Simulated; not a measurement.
# SnTeSe monolayer, Janus: energy less the reference against strain, fitted and tested on a withheld row

System: SnTeSe monolayer, Janus, 1 Sn, 1 Se and 1 Te in the cell. From the study “SnTeSe monolayer, Janus: modes against uniaxial strain along a, the zigzag direction, with the width clamped”.

Method: DFT PBE, scalar-relativistic, plane waves, PAW; PAW set soft_1. Settings shared by all rows: cutoff 420 eV. The width is clamped, so the contraction across the strain that a free sheet shows is left out. Spin-orbit coupling is left out, which can matter for the heavy elements here. The starting cell was built on a prototype and not taken from a measurement. Only the zone centre was solved, so an instability at another wavevector cannot show here.

Energies are extrapolated to zero smearing, and E0 is that at rest; the cell is clamped and the atoms are relaxed; all runs use 12×12×1 k points and Methfessel-Paxton smearing of 0.2 eV.

The table, with one value held back:

```csv
strain (%),energy less the reference (meV/atom)
-3,5.01
-2,2.15
-1,?
0,0.00
1,0.52
2,2.05
3,4.60
4,8.18
5,12.79
```

**Question.** Fit the rows given and predict the energy less the reference at strain = -1 %.

**Law.** Counted from rest, the energy starts with the square of the strain, and a cubic term holds the first anharmonic part. In symbols, E = c2 x² + c3 x³, x in %, with energy less the reference in meV/atom.

**Fit.** Least squares on 7 rows gives c2 = 0.53527 and c3 = -0.0051843.

```
strain (%)  computed     fit  computed − fit
        -3      5.01   4.957           0.053
        -2      2.15   2.183          -0.033
         1      0.52   0.530          -0.010
         2      2.05   2.100          -0.050
         3      4.60   4.677          -0.077
         4      8.18   8.233          -0.053
         5     12.79  12.734           0.056
```

The cubic term is negative, so stretching costs less than compression of the same size.

**Prediction.** At strain = -1 % the law predicts 0.540 meV/atom. The computed value is 0.51 meV/atom, 0.030 below the prediction. The row lies between fitted rows, so this is an interpolation. The miss is smaller than the rms residual of the fit, 0.051.

Measured cost of this study's runs, whether or not they are used above (PBE, SnTeSe, 3 atoms, cutoff 420 eV), all on 8 threads of AMD EPYC 7B13 (Zen 3), shared host:

| run | k-mesh | runs | wall time |
| --- | --- | --- | --- |
| cell relaxation | 6×6×1 | 1 | 9.4 s |
| cell relaxation | 12×12×1 | 2 | 17 s each |
| DFPT phonons | 12×12×1 | 9 | 40 to 60 s each |
| relaxation of atoms | 12×12×1 | 8 | 23 to 30 s each |

[Logs are printed without paths, hosts, clocks, repeated set-up lines and the standing remarks that a program may print on its own settings, such as how far it seeks lower states.]

[Hosts, paths, dates, database ids (printed as entryN), source tags and the programs' standing remarks are cut or masked in the printed files.]
